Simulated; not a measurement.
# ZnIF (1T monolayer (Janus)): band gap by G0W0 on PBE

How far does one-shot GW move the PBE gap of ZnIF (1T monolayer (Janus))?

Main program and level: unnamed code; PBE, then G0W0 on it, plane waves, PAW.

Most raw output is cut from this account.

In doubt: masses and optical values from hybrid runs of this build are listed as unsure (in some of the runs), which bears on the screening that GW takes from such a start.

## Step 1: Set-up

The cell holds 3 atoms: 1 Zn, 1 F and 1 I. Its edges and angles: a = 3.114 Å, b = 3.114 Å, c = 32.300 Å, α = 90.0°, β = 90.0°, γ = 120.0°. Vacuum lies along c.

Coordinates:

```cif
data_structure
_symmetry_space_group_name_H-M 'P 1'
_symmetry_Int_Tables_number 1
_cell_length_a 3.1143
_cell_length_b 3.1143
_cell_length_c 32.3000
_cell_angle_alpha 90.000
_cell_angle_beta 90.000
_cell_angle_gamma 120.000
_cell_volume 271.31
loop_
_atom_site_label
_atom_site_type_symbol
_atom_site_fract_x
_atom_site_fract_y
_atom_site_fract_z
_atom_site_occupancy
Zn1 Zn 0.00000 0.00000 0.50000 1
F2 F 0.33333 0.66667 0.53918 1
I3 I 0.66667 0.33333 0.46082 1
```

The start is a generated structure, not a measured one. Spin-orbit coupling is left out unless a step names it. The default PAW set here is soft_2. Its files were made with PBE. The Coulomb interaction is cut off across the vacuum.

## Step 2: Relaxing the structure

The structure is relaxed first.

This step: DFT, PBE, plane waves, PAW.

Contents of input.yaml:

```yaml
crystal:
  lattice:
    - [3.11431418, 0.0, 0.0]
    - [-1.55715709, 2.6970751952, 0.0]
    - [0.0, 0.0, 32.3]
  atoms:
    - { symbol: Zn, position: [0.0, 0.0, 0.5] }
    - { symbol: F, position: [0.3333333333, 0.6666666667, 0.5391784608] }
    - { symbol: I, position: [0.6666666667, 0.3333333333, 0.4608215392] }
  periodic: [true, true, false]
kpoints:
  mp_grid: { grid: [9, 9, 1] }
hamiltonian:
  xc: pbe
scf:
  occupations: { method: fermi_dirac, width: 0.02 }
relax:
  f_tol: 0.01
  max_steps: 100
  cell: {}
```

Command:

```
$ dft run input.yaml --threads 4 --pin off --max-ram 13824MiB --backend cpu --events-out ev --progress --plain --runs-dir out
```

Run time: 44 s. Hardware: 4 threads of Arm Neoverse V1, shared host; peak memory 0.65 GiB; 2.7 min of CPU time.

The steps of the relaxation:

```csv
step,energy less that of the first step (eV),largest force component (eV/Å),volume (Å³)
1,0.0000,10.6716,271.31
2,-3.6719,3.2594,298.38
3,-4.5343,1.4276,327.01
4,-4.8440,0.4247,353.87
5,-4.8628,0.0972,359.63
6,-4.8637,0.0097,359.96
7*,-5.0728,0.0246,359.96
8,-5.1170,0.6384,380.53
9,-5.1507,0.0964,390.22
10,-5.1506,0.0052,392.90
11*,-5.1650,0.0043,392.90
12,-5.1649,0.0021,394.12
13*,-5.1652,0.0021,394.12
```

Relaxation steps marked * repeat the geometry before them on a plane-wave basis chosen anew for their cell, so energy and pressure can jump there.

The run keeps the 6 symmetry operations that it works with, so distortions that break them were not tested.

| cell as run | before | after | change |
| --- | --- | --- | --- |
| a (Å) | 3.114 | 3.754 | +20.5 % |
| b (Å) | 3.114 | 3.754 | +20.5 % |

The atoms that moved most (Å, along periodic axes as changes of fractional coordinates times the final cell, across vacuum about the mean position):

```
atom     dx     dy      dz  length
 Zn1  0.000  0.000   0.291   0.291
  F2  0.000  0.000  -0.158   0.158
  I3  0.000  0.000  -0.132   0.132
```

The relaxed structure:

```cif
data_structure
_symmetry_space_group_name_H-M 'P 1'
_symmetry_Int_Tables_number 1
_cell_length_a 3.7536
_cell_length_b 3.7536
_cell_length_c 32.3000
_cell_angle_alpha 90.000
_cell_angle_beta 90.000
_cell_angle_gamma 120.000
_cell_volume 394.12
loop_
_atom_site_label
_atom_site_type_symbol
_atom_site_fract_x
_atom_site_fract_y
_atom_site_fract_z
_atom_site_occupancy
Zn1 Zn 0.00000 0.00000 0.50900 1
F2 F 0.33333 0.66667 0.53428 1
I3 I 0.66667 0.33333 0.45672 1
```

## Step 3: Bands along the symmetry lines

Levels along a band path and on the mesh show where this functional puts the band edges.

The cell differs from the one that the last finished run ended in (c 32.300 → 28.200 Å).

Contents of input.yaml:

```yaml
crystal:
  lattice:
    - [3.7535973276, 0.0, 0.0]
    - [-1.8767986638, 3.2507106413, 0.0]
    - [0.0, 0.0, 28.2]
  atoms:
    - { symbol: Zn, position: [0.0, 0.0, 0.5154609544] }
    - { symbol: F, position: [0.3333333333, 0.6666666667, 0.5444144043] }
    - { symbol: I, position: [0.6666666667, 0.3333333333, 0.4555855957] }
  periodic: [true, true, false]
kpoints:
  mp_grid: { grid: [6, 6, 1] }
  band_path:
    path:
      - [0, 0, 0]
      - [0.5, 0, 0]
      - [0.3333333333333, 0.3333333333333, 0]
      - [0, 0, 0]
    npoints: 10
hamiltonian:
  xc: pbe
scf:
  occupations: { method: fermi_dirac, width: 0.02 }
  n_extra_bands: 5
output:
  eigenvalues: true
  forces: true
  stress: true
  write_density: true
  write_potential: true
  elf: true
  volumetric_format: npy
```

Wall time 5.9 s (4 threads); peak memory 0.62 GiB; 20 s of CPU time.

This step gave:

```yaml
filled_bands: 18
gap: 1.413 eV
valence_top_at: Γ
conduction_bottom_at: Γ
least_direct_gap: 1.413 eV
cell_height: 28.20 Å
thickness_between_outer_atoms: 2.505 Å
ionisation_potential_top_face: 5.739 eV
electron_affinity_top_face: 4.325 eV
```

Over mesh and path the gap is 1.413 eV, direct, at k = Γ. The program's warnings for this run: xc potential rough in thin density.

Electronic bands along the path, in eV, zero at the top of the highest nominally filled band:

```csv
point,band 15,band 16,band 17,band 18,band 19,band 20,band 21,band 22
Γ,-3.57,-2.78,0.00,0.00,1.41,4.63,5.16,5.73
halfway,-3.80,-2.51,-2.24,-0.55,2.26,4.68,5.53,6.49
M,-4.06,-3.26,-1.76,-0.96,1.93,5.09,5.87,6.83
halfway,-4.18,-3.29,-1.89,-1.61,2.34,5.90,6.32,6.84
K,-4.00,-3.51,-2.52,-1.50,2.63,5.56,6.64,7.03
halfway,-3.93,-2.61,-2.17,-1.09,2.44,5.04,5.79,6.76
Γ,-3.57,-2.78,0.00,0.00,1.41,4.63,5.16,5.73
```

ELF in the ca plane at fractional y = 0.000, with atoms of Zn within 0.2 Å of it. It is the smooth field of the valence electrons, not physical close to the nuclei.

Values, 6 rows by 16 columns, each cell a mean:
```
0.00 0.00 0.00 0.00 0.02 0.09 0.17 0.08 0.09 0.03 0.00 0.00 0.00 0.00 0.00 0.00
0.00 0.00 0.00 0.01 0.17 0.52 0.53 0.17 0.10 0.06 0.01 0.00 0.00 0.00 0.00 0.00
0.00 0.00 0.00 0.03 0.39 0.73 0.67 0.22 0.22 0.18 0.02 0.00 0.00 0.00 0.00 0.00
0.00 0.00 0.00 0.03 0.34 0.71 0.67 0.21 0.18 0.14 0.01 0.00 0.00 0.00 0.00 0.00
0.00 0.00 0.00 0.01 0.10 0.37 0.40 0.15 0.09 0.04 0.00 0.00 0.00 0.00 0.00 0.00
0.00 0.00 0.00 0.00 0.01 0.05 0.13 0.05 0.08 0.03 0.00 0.00 0.00 0.00 0.00 0.00
```
Columns run along c (16.0 Å, from fractional 0.25 to 0.81 of the cell), rows up along a (3.8 Å). Atoms in or near the plane, at fractional coordinates: Zn at (0.52, 0.00).

Valence density in the ca plane at fractional y = 0.000, with atoms of Zn within 0.2 Å of it. It is the smooth field of the valence electrons, not physical close to the nuclei.

Ten steps, logarithmic in the rise over the least value, from '0' (0 e/Å³) to '9' (29 e/Å³), each cell a mean:
```
00000000000000000000002588410000000000000000
00000000000000000000011243200000000000000000
00000000000000000001111111000000000000000000
00000000000000000011111000000000000000000000
00000000000000000012211000000000000000000000
00000000000000000011211000000000000000000000
00000000000000000011111100000000000000000000
00000000000000000000111122100000000000000000
00000000000000000000001466310000000000000000
00000000000000000000002699410000000000000000
```
Columns run along c (16.0 Å, from fractional 0.20 to 0.77 of the cell), rows up along a (3.8 Å). Atoms in or near the plane, at fractional coordinates: Zn at (0.52, 0.00).

## Step 4: The quasiparticle correction

G0W0 replaces the xc potential by a self-energy built once from the orbitals of the start. Levels are corrected in the window of bands that the input names, at points of the mesh.

This step: G0W0 on PBE, plane waves, PAW.

input.yaml, the sections that differ from step 3:

```yaml
kpoints:
  mp_grid: { grid: [6, 6, 1] }
scf:
  occupations: { method: fixed }
  convergence: { dr2_threshold: 1.0e-10 }
gw:
  n_empty_bands: 457
  ecut_chi: 70.0
  qp_bands: [v2, c2]
  qp_kpoints: band_edges
  screening: { model: contour_deformation }
# crystal, hamiltonian: as in step 3
# output: removed
```

Run time: 5 min. Hardware: 4 threads; peak memory 4.7 GiB.

Numbers from this step:

```yaml
bands_summed: 475
plane_waves_in_the_screening_matrix: 501
q_points_in_the_mesh: 36
g0w0_gap_over_the_corrected_points: 3.324 eV
k_of_the_valence_top: 0, 0, 0
k_of_the_conduction_bottom: 0, 0, 0
starting_gap_on_the_mesh: 1.414 eV
z_at_the_valence_top: 0.7694
z_at_the_conduction_bottom: 0.8015
least_direct_g0w0_gap_over_the_corrected_points: 3.324 eV
```

Over 6 of 7 irreducible mesh points the G0W0 gap is 3.324 eV, direct, at k = Γ. The PBE gap of this run on the mesh is 1.414 eV. The two states that bound the G0W0 gap lie that far apart at the start, so the correction of the gap is 3.324 − 1.414 = +1.910 eV. The program marks 13 of the 24 corrected levels as in doubt (Σc rises, energies apart), neither edge state among them.

Labels follow the order of the start: v1 is the top filled band, c1 the lowest empty one; levels that stay degenerate share a row, the window can cut a multiplet, doubted levels are not marked in this list, bands outside the window were not corrected, and the list may be a part of the corrected levels. The levels before and after the correction (eV, zero at the valence-band top of each column):

```
           conduction bottom  valence top
Kohn-Sham               1.41         0.00
     G0W0               3.32         0.00
```

```csv
,level,occupation,energy (eV)
Kohn-Sham,Γ v2-v1,2,0.000
Kohn-Sham,Γ c1,0,1.414
Kohn-Sham,Γ c2,0,4.634
G0W0,Γ v2-v1,2,0.000
G0W0,Γ c1,0,3.324
G0W0,Γ c2,0,6.103
```

The parts of the quasiparticle energy for the two states that bound the G0W0 gap, in eV on the run's own scale (QP = start + Σx + Σc − Vxc, with Σc at the quasiparticle energy):

```
             edge  k  band   start       Σx      Σc      Vxc      Z      QP
      valence top  Γ    17  −5.464  −19.214   1.586  −16.655  0.769  −6.437
conduction bottom  Γ    19  −4.051   −7.342  −3.099  −11.379  0.801  −3.113
```

## Step 5: Spin-orbit coupling

This run has two-component orbitals with spin-orbit coupling.

This step: DFT, PBE with spin-orbit coupling, plane waves, PAW.

input.yaml, the sections that differ from step 4:

```yaml
kpoints:
  mp_grid: { grid: [9, 9, 1] }
  band_path:
    path:
      - [0, 0, 0]
      - [0.5, 0, 0]
      - [0.3333333333333, 0.3333333333333, 0]
      - [0, 0, 0]
    npoints: 10
scf:
  occupations: { method: fixed }
  n_extra_bands: 10
magnetization:
  noncollinear: true
  spin_orbit: true
output:
  eigenvalues: true
  forces: true
  stress: true
# crystal, hamiltonian: as in step 4
# gw: removed
```

Elapsed: 43 s, on 4 threads; peak memory 1.6 GiB; 2.7 min of CPU time.

Numbers from this step:

* filled bands: 36
* gap: 1.074 eV
* valence top at: Γ
* conduction bottom at: Γ
* least direct gap: 1.074 eV
* cell height: 28.20 Å
* thickness between outer atoms: 2.505 Å
* ionisation potential (top face): 5.386 eV
* electron affinity (top face): 4.311 eV

Over mesh and path the gap is 1.074 eV, direct, at k = Γ. PBE+SOC against PBE: 1.074 − 1.413 = −0.339 eV. The runs also differ in mesh (6×6×1 and 9×9×1), so how much of this comes from spin-orbit coupling alone is not known.

## Step 6: Side by side

Each gap is the least one over the points named; times are wall times on shared hosts, not benchmarks. A G0W0 time includes the run's own self-consistent start. Rows marked * are further runs, not shown as steps, whose inputs differ from the G0W0 step on the same start in the columns given; solver thresholds can differ too. Rows marked ? have an edge level that the program doubts.

| level | mesh | files, cutoff | bands summed, screening | points | gap (eV) | valence top | conduction bottom | least direct gap (eV) | time |
| --- | --- | --- | --- | --- | --- | --- | --- | --- | --- |
| PBE | 6×6×1 | soft_2 PAW, 420 eV | - | mesh and path | 1.413 | Γ | Γ | 1.413 | 5.9 s |
| PBE+SOC | 9×9×1 | soft_2 PAW, 420 eV | - | mesh and path | 1.074 | Γ | Γ | 1.074 | 43 s |
| G0W0@PBE*? | 6×6×1 | soft_2 PAW, 420 eV | 93, 21 eV | 6 of 7 irreducible mesh points | 3.183 | Γ | Γ | 3.183 | 20 s |
| G0W0@PBE* | 6×6×1 | soft_2 PAW, 420 eV | 230, 42 eV | 6 of 7 irreducible mesh points | 3.228 | Γ | Γ | 3.228 | 63 s |
| G0W0@PBE | 6×6×1 | soft_2 PAW, 420 eV | 475, 70 eV | 6 of 7 irreducible mesh points | 3.324 | Γ | Γ | 3.324 | 5 min |
| G0W0@PBE*? | 6×6×1 | soft_2 PAW, 420 eV | 858, 105 eV | 6 of 7 irreducible mesh points | 3.383 | Γ | Γ | 3.383 | 20 min |
| G0W0@PBE* | 9×9×1 | soft_2 PAW, 420 eV | 230, 42 eV | 9 of 12 irreducible mesh points | 3.306 | Γ | Γ | 3.306 | 3.6 min |
| G0W0@PBE* | 3×3×1 | soft_2 PAW, 420 eV | 230, 42 eV | 2 of 3 irreducible mesh points | 2.695 | Γ | Γ | 2.695 | 17 s |

## Step 7: What came out

| Quantity | Value |
| --- | --- |
| PBE gap over mesh and path | 1.413 eV, direct, at k = Γ |
| G0W0@PBE gap over 6 of 7 irreducible mesh points | 3.324 eV, direct, at k = Γ |
| PBE+SOC gap over mesh and path | 1.074 eV |
| GW settings | 6×6×1 mesh, 457 empty bands, screening to 70 eV |
| known limits | finite bands, screening cutoff and k mesh; no spin-orbit coupling in G0W0; d shells not analysed; screening cutoff under 40 eV in some runs; crude mesh |

**Reading.** Over 6 of 7 irreducible mesh points the G0W0 gap is 3.324 eV, direct, at k = Γ. The PBE gap of this run on the mesh is 1.414 eV. The two states that bound the G0W0 gap lie that far apart at the start, so the correction of the gap is 3.324 − 1.414 = +1.910 eV. The valence state moves by −6.437 − (−5.464) = −0.973 eV and the conduction state by −3.113 − (−4.051) = +0.938 eV, on the run's own scale; how far single levels stand from their limit in bands is not shown. Both edges that PBE shows over mesh and path lie at k points where levels were corrected. Levels at other points were not corrected, so a lower G0W0 gap elsewhere in the zone is not ruled out. From 93 bands and 21 eV to 858 bands and 105 eV the gap moves by 3.383 − 3.183 = +0.200 eV (rung by rung 3.183, 3.228, 3.324, 3.383 eV); bands and screening cutoff rise together, so their parts are not told apart. An edge row is in doubt in the run with 858 bands, so no limit is drawn and it is not known. With the 9×9×1 mesh in place of the 6×6×1 mesh and all else as in the G0W0@PBE row with 230 bands, the gap differs by 3.306 − 3.228 = +0.078 eV, and that of the start by 1.417 − 1.414 = +0.003 eV. With the 3×3×1 mesh in place of the 6×6×1 mesh and all else as in the G0W0@PBE row with 230 bands, the gap differs by 2.695 − 3.228 = −0.533 eV, and that of the start by 1.370 − 1.414 = −0.044 eV. G0W0 on other starts in this series, not shown as steps and not all at these settings: 3.956 eV on HSE06 (6×6×1, soft_2 PAW, 230 bands, 42 eV). PBE+SOC against PBE: 1.074 − 1.413 = −0.339 eV. The runs also differ in mesh (6×6×1 and 9×9×1), so how much of this comes from spin-orbit coupling alone is not known. What spin-orbit coupling does to the G0W0 levels was not computed, so no sum with the G0W0 gap is formed. For the G0W0 step: the program marks 13 of the 24 corrected levels as in doubt (Σc rises, energies apart), neither edge state among them. The G0W0 runs are scalar-relativistic. One-shot GW is known to converge slowly in bands for compounds with shallow d shells. The cell holds Zn; the filling of the d shell and its place against the gap were not analysed here. G0W0 is shown with one set of atomic data (soft_2 PAW), so the error from the files is not known here. A screening cutoff under 40 eV is crude: G0W0@PBE with 93 bands at 21 eV. The 3×3×1 mesh is crude for this cell: the images of its supercell lie only 11 Å apart.

[Paths, hosts, dates, memory and timing lines, banners, echoed tables and standing remarks are left out of the program output.]

[Logs are printed without paths, hosts, clocks, repeated set-up lines and the standing remarks that a program may print on its own settings, such as how far it seeks lower states.]

[Runs of the session that timed out or met a known fault of the program may be left out.]

[Cells called generated may have been cut or substituted from an entry of the Crystallography Open Database or the Materials Project.]

[Hosts, paths, dates, database ids (printed as entryN), source tags and the programs' standing remarks are cut or masked in the printed files.]
